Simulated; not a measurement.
# Lattice dynamics of BiN (model cell, started as rocksalt type), part 2 of 3

Aim: the vibrations of BiN (model cell, started as rocksalt type), their spectra, and whether the structure is stable.

DFT LDA, scalar-relativistic, plane waves, PAW.

So far. Step 3 (Relaxation, k-mesh 10×10×10): Little changed from the start: no atom moved by 0.005 Å and no cell edge by 0.1 %. The relaxed cell has a = 5.046 Å (conventional setting).

The structure was built from a prototype and need not be the compound's stable phase.

### Step 4. Relaxing to small forces for the phonons

Phonons need a cell at rest on their own settings, so the relaxation is repeated with tight tolerances on forces and stress on the k mesh and occupations of the first response run.

input.yaml

```yaml
crystal:
  lattice:
    - [0.0, 2.5232178191, 2.5232178191]
    - [2.5232178191, 0.0, 2.5232178191]
    - [2.5232178191, 2.5232178191, 0.0]
  atoms:
    - { symbol: Bi, position: [0.0, 0.0, 0.0] }
    - { symbol: "N", position: [0.5, 0.5, 0.5] }
kpoints:
  mp_grid: { grid: [12, 12, 12] }
hamiltonian:
  xc: lda
scf:
  occupations: { method: gaussian, width: 0.02 }
output:
  forces: true
  stress: true
  eigenvalues: true
  write_density: true
  write_potential: true
  elf: true
  volumetric_format: npy
relax:
  adjacent_minimum: "off"
  f_tol: 0.001
  max_steps: 60
  cell: { stress_tol: 0.01 }
```

On the command line:

```console
$ dft run input.yaml --threads 8 --pin off --max-ram 14336MiB --backend cpu --events-out ev --progress --plain --runs-dir out
```

Numbers of over 12 decimals in the logs are rounded to 6 here.

Log:

```text
[...]
Crystal: 2 atoms, lattice volume = 32.129 Å³
Basis set: ecut = 420 eV, 609 PW (Γ)
Bands: 14, of which v1, the nominal top of the filled ones, is band 10 counted from 1 (9 counted from 0)
Symmetry: 48 space group operations
[...]
k-points: 72 of 1728
[...]
k-point 71: bands = [... 6 lower, 3.2580, 7.6529, 7.6529, 12.9359, 15.9716, 18.1040, 18.1040, 24.1440]
--- Relaxed structure (3 steps of the walk, 2 accepted, 1 SCFs on fresh bases) ---
[...]
cell:  # Å, volume = 32.1222 Å³
    - [0, 2.523046, 2.523046]
    - [2.523046, 0, 2.523046]
    - [2.523046, 2.523046, 0]
  atoms:
    - { symbol: Bi, position: [0, 0, 0] }
    - { symbol: N, position: [0.5, 0.5, 0.5] }
[key lines of the parts left out:]
SCF converged after 11 iterations
Free energy (F): -12458.358723 eV
Fermi energy:    13.704991 eV
P = ⅓ Tr σ = -0.0007 GPa (-0.007 kbar)
```

Elapsed: 1.5 s, on 8 threads of Arm Neoverse V2, shared host; peak memory 0.41 GiB.

Little changed from the start: no atom moved by 0.005 Å and no cell edge by 0.1 %.

This step gave:

- pressure: -6.74e-4 GPa
- gap on the k-mesh: 0.1948 eV
- direct gap on mesh: 0.3811 eV

ELF in the ac plane of the conventional cell at fractional y = 0.000, with atoms of Bi and N within 0.2 Å of it. It is the smooth field of the valence electrons, not physical close to the nuclei.

Ten even steps from '_' (0.12) to '@' (0.78), each cell a mean:
```
__::==::++@@##++@@%%------__
--==--..--%%@@@@@@++..::==--
----::__..--++++==::__..::--
--::..____..::::::..____..--
%%##--..::--======--..::++%%
%%@@##::--==::..--==::==@@@@
::%%%%------__::..==::++@@++
++@@%%------____::==::++@@##
@@@@++..::==----==--..--%%@@
++==::__..::------::__..--++
::::..____..----::..____..::
====--..::++%%%%##--..::--==
..--==::==@@@@%%@@##::--==::
::..==::++@@++::%%%%------__
```
Columns run along a (5.0 Å), rows up along c (5.0 Å), edges of the conventional cell, whose origin can differ from the input's. Atoms in or near the plane, at fractional coordinates: Bi at (0.00, 0.00), Bi at (0.50, 0.50), N at (0.50, 0.00), N at (0.00, 0.50).

Electrostatic potential energy in the ac plane of the conventional cell at fractional y = 0.000, with atoms of Bi and N within 0.2 Å of it. With pseudopotentials it is smooth inside the atoms' cores, unlike the true potential.

Values in eV, 14 rows by 14 columns, each cell a mean:
```
-83 -64 -18   7  13  -1 -37 -47 -18  11  11  -3 -43 -79
-50 -29  -2  11  15  12  -1  -6   7  15  13   5 -15 -43
 -5   2   9  13  15  15  13  13  14  15  14  11   5  -3
 11  12  14  14  13  11   7   6   9  12  14  14  13  11
  9  13  15  14   9  -2 -18 -23 -10   5  12  15  15  11
-26  -4  13  12   2 -29 -64 -71 -47 -10   9  14   7 -18
-58 -26   9  11  -5 -50 -83 -84 -71 -23   6  13  -6 -47
-47 -18  11  11  -3 -43 -79 -83 -64 -18   7  13  -1 -37
 -6   7  15  13   5 -15 -43 -50 -29  -2  11  15  12  -1
 13  14  15  14  11   5  -3  -5   2   9  13  15  15  13
  6   9  12  14  14  13  11  11  12  14  14  13  11   7
-23 -10   5  12  15  15  11   9  13  15  14   9  -2 -18
-71 -47 -10   9  14   7 -18 -26  -4  13  12   2 -29 -64
-84 -71 -23   6  13  -6 -47 -58 -26   9  11  -5 -50 -83
```
Columns run along a (5.0 Å; values clipped at the 3rd and 97th percentile), rows up along c (5.0 Å), edges of the conventional cell, whose origin can differ from the input's. Atoms in or near the plane, at fractional coordinates: Bi at (0.00, 0.00), Bi at (0.50, 0.50), N at (0.50, 0.00), N at (0.00, 0.50).

Valence density in the ac plane of the conventional cell at fractional y = 0.000, with atoms of Bi and N within 0.2 Å of it. It is the smooth field of the valence electrons, not physical close to the nuclei.

Ten even steps from '0' (0.1 e/Å³) to '9' (7.5 e/Å³), each cell a mean:
```
85100134200037
42000011000013
00000000000000
00000000000000
00000012100000
21000256410002
42000489620014
42000378510013
10000134200001
00000000000000
00000000000000
21000000000001
64100022100025
96200144200048
```
Columns run along a (5.0 Å), rows up along c (5.0 Å), edges of the conventional cell, whose origin can differ from the input's. Atoms in or near the plane, at fractional coordinates: Bi at (0.00, 0.00), Bi at (0.50, 0.50), N at (0.50, 0.00), N at (0.00, 0.50).

The forces vanish by symmetry and the pressure is -0.001 GPa, within the tolerances set. The cell now holds 16.06 Å³/atom.

### Step 5. Modes at Γ

The zone centre comes first: it holds the modes that light can see, as far as symmetry allows. No field response is asked.

input.yaml, the sections that differ from step 4:

```yaml
crystal:
  lattice:
    - [0.0, 2.5230461916, 2.5230461916]
    - [2.5230461916, 0.0, 2.5230461916]
    - [2.5230461916, 2.5230461916, 0.0]
  atoms:
    - { symbol: Bi, position: [0.0, 0.0, 0.0] }
    - { symbol: "N", position: [0.5, 0.5, 0.5] }
output:
  eigenvalues: true
phonons:
  method: dfpt
# kpoints, hamiltonian, scf: as in step 4
# relax: removed
```

Log:

```text
[...]
Crystal: 2 atoms, lattice volume = 32.122 Å³
Basis set: ecut = 420 eV, 609 PW (Γ), exchange–correlation on 48×48×48 points (8 copies of the dense FFT grid, shifted against one another)
Bands: 14, of which v1, the nominal top of the filled ones, is band 10 counted from 1 (9 counted from 0)
Symmetry: 48 space group operations
k-points: 163 of 1728 (irreducible under 8 space group operations, time reversal used)
[...]
SCF iter   1: F=—  HF=-12458.385506 eV  |F-HF|=—  |Δ(HF+E_count)|=         —  Δρ=1.71e-2  dr2=1.23e-1  ethr=1.77e-3  ⟨swp⟩=5.8  Hψ=11828  notcnv=0
[...]
SCF iter   8: F=-12458.358724 eV  HF=-12458.358724 eV  |F-HF|=5.46e-12  |Δ(HF+E_count)|=  3.09e-11  Δρ=2.13e-8  dr2=1.05e-13  ethr=1.00e-12  ⟨swp⟩=6.0  Hψ=10285  notcnv=0
SCF 1 converged in 8 iterations: F = -12458.358724 eV  dr2 = 1.05e-13
[...]
DFPT response loops at Γ: preconditioner auto → none (the input reference at scf.mixing.eps_inf says where Resta's filter doesn't serve); β = 0.50; Broyden in place of MSR1
SCF converged after 8 iterations
Free energy (F): -12458.358724 eV
[...]
Internal energy: -12458.358724 eV  (E = F + TS)
E sigma→0 (E₀):  -12458.358724 eV
Fermi energy:    13.704991 eV
[...]
--- Band table (eV; the first three rows and the last of 163) ---
  k-point 0: bands = [... 6 lower, 6.6624, 11.2204, 11.2204, 11.2204, 20.1178, 20.1178, 20.1178, 22.4420]
  k-point 1: bands = [... 6 lower, 6.3608, 11.2513, 11.2513, 11.4147, 19.1583, 19.7079, 19.7079, 21.8269]
  k-point 2: bands = [... 6 lower, 5.5875, 11.3426, 11.3426, 11.8531, 17.5065, 18.8036, 18.8036, 21.5651]
  k-point 162: bands = [... 6 lower, 3.2580, 7.6529, 7.6529, 12.9359, 15.9716, 18.1040, 18.1040, 24.1440]
--- Phonons (Γ-DFPT): 2 representative perturbations + reference, on 163 of 1728 k-points (Σ response iterations 6) ---
  k mesh reduced under 8 symmetry operations, with k and −k counted as one. Each operation leaves every solved perturbation unchanged. A smaller set is not used because it would not reduce the number of displacements times k-points to solve
  ASR residual: 2.353e-5 → 0.000e0 eV/Å²; symmetrization residual: 5.147e-7 eV/Å²
  ASR residual per site (eV/Å²): 2.35e-5 1.07e-5
  Γ frequencies (cm⁻¹): -206.29 -206.29 -206.29 0.00 0.00 0.00
  non-analytic LO–TO correction: not included (Born effective charges unavailable; polar crystals: no LO–TO splitting at Γ)
```

Wall time 2.9 s (8 threads); peak memory 0.6 GiB.

The column dr2 measures how far the density is from self-consistency, as an energy; F and HF (Harris–Foulkes) agree once it is small.

This step gave:

```yaml
sum_rule_residual_before_enforcement: 2.35e-5 eV/Å²
point_group: m-3m
highest_optical_mode_at_the_zone_centre_no_lo_to_term: -206.3 cm⁻¹
lowest_optical_zone_centre_mode: -206.3 cm⁻¹
```

Without the LO-TO term. Patterns of degenerate modes are one choice out of their space. The modes at Γ (shares of kinetic energy by element, %) (negative means imaginary):

```csv
mode,frequency (cm⁻¹),symmetry,Bi %,N %
1,-206.3,T1u,6,94
2,-206.3,T1u,6,94
3,-206.3,T1u,6,94
4,0.0,acoustic,94,6
5,0.0,acoustic,94,6
6,0.0,acoustic,94,6
```

Displacements in mode 1 (-206.3 cm⁻¹), the largest set to 1:
```
Bi1  0.00  0.00 -0.07
N2   0.00  0.00  1.00
```

Before it was imposed, the acoustic sum rule was missed by 2.4e-5 eV/Å². Small misses are needed for a sound result but don't prove that mesh and cutoff are converged. The lowest optical mode is imaginary, 206.3i cm⁻¹, so the energy falls along it.

### Step 6. Phonons on a q mesh

Stability and thermal properties need the whole zone. Linear response on a 4×4×4 q mesh gives force constants as far as a supercell of that size would.

Changes to input.yaml since step 5:

```diff
@@ -18 +18,8 @@
   method: dfpt
+  qmesh: [4, 4, 4]
+  temperatures: { t_max: 1000, t_step: 50 }
+  qpath:
+    path:
+      - [[0.0, 0.0, 0.0], [0.5, 0.0, 0.5], [0.625, 0.25, 0.625]]
+      - [[0.375, 0.375, 0.75], [0.0, 0.0, 0.0], [0.5, 0.5, 0.5], [0.5, 0.25, 0.75], [0.5, 0.0, 0.5]]
+    npoints: 10
```

Log:

```text
[...]
Crystal: 2 atoms, lattice volume = 32.122 Å³
Basis set: ecut = 420 eV, 609 PW (Γ), exchange–correlation on 48×48×48 points (8 copies of the dense FFT grid, shifted against one another)
Bands: 14, of which v1, the nominal top of the filled ones, is band 10 counted from 1 (9 counted from 0)
Symmetry: 48 space group operations
k-points: 72 of 1728
[...]
SCF iter   1: F=—  HF=-12458.385439 eV  |F-HF|=—  |Δ(HF+E_count)|=         —  Δρ=1.71e-2  dr2=1.23e-1  ethr=1.77e-3  ⟨swp⟩=5.8  Hψ=5211  notcnv=0
[...]
SCF iter   8: F=-12458.358724 eV  HF=-12458.358724 eV  |F-HF|=7.28e-12  |Δ(HF+E_count)|=  1.09e-11  Δρ=2.01e-8  dr2=1.19e-13  ethr=1.00e-12  ⟨swp⟩=6.0  Hψ=4386  notcnv=0
SCF 1 converged in 8 iterations: F = -12458.358724 eV  dr2 = 1.19e-13
[...]
SCF iter   9: F=-12458.358724 eV  HF=-12458.358724 eV  |F-HF|=3.64e-12  |Δ(HF+E_count)|=  3.64e-12  Δρ=6.73e-9  dr2=8.19e-15  ethr=1.00e-12  ⟨swp⟩=1.0  Hψ=2304  notcnv=0
SCF 2 converged in 9 iterations: F = -12458.358724 eV  dr2 = 8.19e-15
k-points: 163 of 1728 (irreducible under 8 space group operations, time reversal used)
[...]
SCF iter   3: F=-12458.358724 eV  HF=-12458.358724 eV  |F-HF|=1.27e-11  |Δ(HF+E_count)|=  6.55e-11  Δρ=2.80e-7  dr2=1.71e-11  ethr=1.00e-12  ⟨swp⟩=1.0  Hψ=5896  notcnv=0
SCF 3 converged in 3 iterations: F = -12458.358724 eV  dr2 = 1.71e-11
NSCF: frozen V_eff on 163 k-points
[...]
DFPT response loops at q = (0, 0, 0) (fractional): preconditioner auto → none (the input reference at scf.mixing.eps_inf says where Resta's filter doesn't serve); β = 0.50; Broyden in place of MSR1
[...]
SCF converged after 8 iterations
Free energy (F): -12458.358724 eV
[...]
Internal energy: -12458.358724 eV  (E = F + TS)
E sigma→0 (E₀):  -12458.358724 eV
Fermi energy:    13.704991 eV
[...]
--- Band table (eV; the first three rows and the last of 72) ---
  k-point 0: bands = [... 6 lower, 6.6624, 11.2204, 11.2204, 11.2204, 20.1178, 20.1178, 20.1178, 22.4420]
  k-point 1: bands = [... 6 lower, 6.3608, 11.2513, 11.2513, 11.4147, 19.1583, 19.7079, 19.7079, 21.8269]
  k-point 2: bands = [... 6 lower, 5.5875, 11.3426, 11.3426, 11.8531, 17.5065, 18.8036, 18.8036, 21.5651]
  k-point 71: bands = [... 6 lower, 3.2580, 7.6529, 7.6529, 12.9359, 15.9716, 18.1040, 18.1040, 24.1440]
--- Phonons (Γ-DFPT): 2 representative perturbations + reference (Σ response iterations 6) ---
  ASR residual: 1.711e-5 → 0.000e0 eV/Å²; symmetrization residual: 3.334e-7 eV/Å²
  ASR residual per site (eV/Å²): 1.71e-5 9.76e-6
  Γ frequencies (cm⁻¹): -206.29 -206.29 -206.29 0.00 0.00 0.00
--- Phonons (arbitrary-q DFPT): 8 irreducible q on the 4×4×4 mesh ---
  q = [0.0000, 0.0000, 0.0000] (star 1, of the zone-centre solve; hermiticity 3.25e-7, symmetrization 8.39e-13): -206.29 -206.29 -206.29 -0.00 0.00 0.00
  q = [0.0000, 0.0000, 0.2500] (star 8, 2 solved perturbations on 936 of 1728 k-point pairs; hermiticity 1.18e-7, symmetrization 1.19e-8): 36.11 36.11 112.36 261.32 261.32 372.60
[...]
q = [0.0000, 0.2500, 0.2500] (star 6, 4 solved perturbations in 1608 linear systems a pass and spin channel, the states on 510 of 1728 k-point pairs; hermiticity 4.34e-7, symmetrization 3.21e-8): -120.68 -120.68 68.43 68.43 111.21 331.15
[...]
sum rule: each row above includes the acoustic sum rule's correction from the zone centre's row sums; it moved no ω² by more than (0.44 cm⁻¹)²
  mesh force constants: q→R imaginary residual 3.57e-18; ASR residual 1.711e-5 → 0.000e0 eV/Å²; symmetrization residual 2.220e-15 eV/Å²
  interpolated dispersion: 62 rows × 6 modes
  density of states and harmonic sums: on the 24×24×24 q-mesh, interpolated from the force constants of a 4×4×4 supercell (no non-analytic term)
  largest difference from the sums on the solved wave vectors: F 4.13e-2 eV, S 5.25e-5 and C_V 1.62e-5 eV/K
  zero-point energy: 0.057914 eV/cell   skipped modes (ω ≤ 0): 327, of them read as no rigid motion or as one in doubt: 324 (6.655e-1 modes/cell left out, lowest -206.29 cm⁻¹)   left out of the sums: 1.11e-1 of the cell's modes: C_V's classical limit lies that fraction below 3 k_B per atom; for a crystal, a wire or a layer, F and S can be off by more, and a phonons.interpolated_qmesh denser along its periods is the remedy for the sampling
```

It took 70 s on 8 threads; peak memory 2.2 GiB.

This step gave:

```yaml
sum_rule_residual_before_enforcement: 1.71e-5 eV/Å²
lowest_frequency_on_the_path: -206.3 cm⁻¹
highest_frequency_on_the_path_or_at_a_solved_wavevector: 419.7 cm⁻¹
lowest_mode_on_the_q_mesh_acoustic_modes_at_gamma_apart: -206.3 cm⁻¹
```

Frequencies (cm⁻¹) solved at each irreducible wavevector; negative means imaginary. Frequencies by wavevector, by row:

```csv
q in reciprocal lattice units,star,mode 1,mode 2,mode 3,mode 4,mode 5,mode 6
0 0 0,1,-206.3,-206.3,-206.3,0,0,0
0 0 0.25,8,36.1,36.1,112.4,261.3,261.3,372.6
0 0 -0.5,4,60.8,60.8,162.6,342.1,342.1,412
0 0.25 0.25,6,-120.7,-120.7,68.4,68.4,111.2,331.1
0 0.25 -0.5,24,62.1,77.3,134.8,231.6,250.8,324.5
0 0.25 -0.25,12,-91.9,55.8,102,138.8,317.1,381.5
0 -0.5 -0.5,3,-147.6,-147.6,-147.4,94.4,94.4,151.2
0.25 -0.5 -0.25,6,-124.2,-124.2,99.8,124.5,124.5,327.4
```

Interpolated from a 4×4×4 q mesh, without the LO-TO term. The phonon branches at the labelled points (cm⁻¹):

```csv
point,branch 1,branch 2,branch 3,branch 4,branch 5,branch 6
Γ,-206,-206,-206,0,0,0
halfway,-121,-121,68,68,111,331
X,-148,-148,-147,94,94,151
halfway,-130,-61,62,118,138,152
U,-110,63,113,146,231,282
jump to K,-110,63,113,146,231,282
halfway,31,41,115,122,298,386
Γ,-206,-206,-206,0,0,0
halfway,36,36,112,261,261,373
L,61,61,163,342,342,412
halfway,65,77,144,232,274,378
W,-124,-124,100,124,124,327
halfway,-128,-99,84,117,148,230
X,-148,-148,-147,94,94,151
```

The phonon branches as a text plot (rows in cm⁻¹):

```
    407 |                                    ********
    381 |                    ****           *        **
    354 |                   *    *               *     **
    328 |    ***           * **               *** ***    ***
    302 |       *           *  **          * *      **      *
    276 |   *             **      **                 **      *
    250 |        *       *       *          *
    224 |                 *               *           **
    198 |         **    **        **       *           *
    172 |               *           *           ****    *     *
    146 |  *        ************              **    *****   *****
    120 |      ***     * ****   **        * **          *******
     94 |    **  ****** *    *** ***       *             ***** **
     68 |   *****      * ******     *    **    **********     *
     41 |  *            *      **   **   *  ***         *
     15 | *                      *   *  *  *
    -11 |*                        **  **
    -37 |                                 *
    -63 |              *       *  **
    -89 |                           *                       ** *
   -115 |   ****    * * *******                          ******
   -141 | **    ********            **   *                 *  ***
   -167 |                            *  *
   -193 |**                          ****
         Γ           X  U|K            Γ         L        W     X
```

The phonon density of states has structure finer than the step of the table below, so its rows give means over 20 cm⁻¹, whole bins alone (the curve runs from -208 to 422 cm⁻¹). Peaks (cm⁻¹: height): 62.5: 0.0654, 132.5: 0.0350.

Tetrahedra on a 24×24×24 mesh, mean over bins of 5 cm-1. Interpolated from a 4×4×4 q mesh. Phonon density of states against wavenumber; means over each step:

```csv
wavenumber (cm⁻¹),phonon density of states (1/cm⁻¹/cell)
-180,1.9e-4
-160,2.7e-4
-140,1.0e-3
-120,0.00425
-100,0.00657
-80,0.00602
-60,0.00520
-40,0.00427
-20,0.00392
0,0.00410
20,0.00576
40,0.0139
60,0.0409
80,0.0137
100,0.0135
120,0.0276
140,0.0308
160,0.0136
180,0.00708
200,0.00667
220,0.00682
240,0.00718
260,0.00784
280,0.00880
300,0.0104
320,0.0120
340,0.0111
360,0.00880
380,0.00920
400,0.00665
```

The partial phonon density of states has structure finer than the step of the table below, so its rows give means over 20 cm⁻¹, whole bins alone (the curve runs from -216 to 443 cm⁻¹). Peaks (cm⁻¹: height): Bi 61.7: 0.0519, 132.2: 0.0271; N -108.4: 0.00516, 136.4: 0.00786, 169.6: 0.00874, 219.3: 0.00836, 335.5: 0.0128.

Phonopy on the run's constants, 19x19x19 mesh, Gaussian sigma 4.7 cm-1. Interpolated from a 4×4×4 q mesh. The partial phonon density of states by wavenumber; means over each step; values in 1/cm⁻¹/cell:

```csv
wavenumber (cm⁻¹),Bi,N
-200,5.9e-6,8.1e-5
-180,1.8e-5,1.9e-4
-160,4.0e-5,2.8e-4
-140,3.0e-4,0.00110
-120,0.00132,0.00355
-100,0.00205,0.00443
-80,0.00253,0.00374
-60,0.00306,0.00261
-40,0.00309,0.00166
-20,0.00197,5.7e-4
0,3.2e-4,3.0e-5
20,0.00511,7.5e-4
40,0.0138,7.6e-4
60,0.0408,0.00130
80,0.0137,0.00129
100,0.0105,0.00408
120,0.0204,0.00626
140,0.0231,0.00773
160,0.00644,0.00689
180,6.9e-4,0.00635
200,1.6e-4,0.00564
220,1.3e-4,0.00779
240,6.3e-5,0.00600
260,5.4e-5,0.00815
280,5.4e-5,0.00860
300,4.3e-5,0.0106
320,4.7e-5,0.0120
340,5.6e-5,0.0113
360,5.7e-5,0.00872
380,7.9e-5,0.00906
400,6.9e-5,0.00661
420,2.5e-5,0.00193
```

Second derivatives of the energy by pair, one row for each kind of neighbour of each atom listed. Each entry sums the pair over the periodic images of the supercell that the q mesh stands for, and in a polar crystal it holds the long-range dipole part too. Force constants by pair, by row:

```csv
atom,neighbour,distance (Å),third of the trace (eV/Å²),along the pair's line (eV/Å²)
Bi1,itself,0,6.581,–
Bi1,N,2.523,-0.1632,0.4183
Bi1,Bi,3.568,-0.3462,-2.269
Bi1,N,4.37,0.0131,0.167
Bi1,Bi,5.046,-0.4536,-1.269
Bi1,N,5.642,0.043,0.2222
Bi1,Bi,6.18,-0.0227,-0.1048
Bi1,Bi,7.136,-0.0684,-0.184
N2,itself,0,3.431,–
N2,Bi,2.523,-0.1632,0.4183
N2,N,3.568,0.0313,-0.3053
N2,Bi,4.37,0.0131,0.167
N2,N,5.046,-0.6657,-1.713
N2,Bi,5.642,0.043,0.2222
N2,N,6.18,-0.018,-0.0589
N2,N,7.136,0.0121,0.0137
```

Symmetry leaves 8 wavevectors to solve. The lowest mode among them, the acoustic zeros apart, lies at Γ and is imaginary, 206.3i cm⁻¹, so the energy falls along it.

(Continued in part 3 of 3.)

[Logs are printed without paths, hosts, clocks, repeated set-up lines and the standing remarks that a program may print on its own settings, such as how far it seeks lower states.]

[Hosts, paths, dates, database ids (printed as entryN), source tags and the programs' standing remarks are cut or masked in the printed files.]
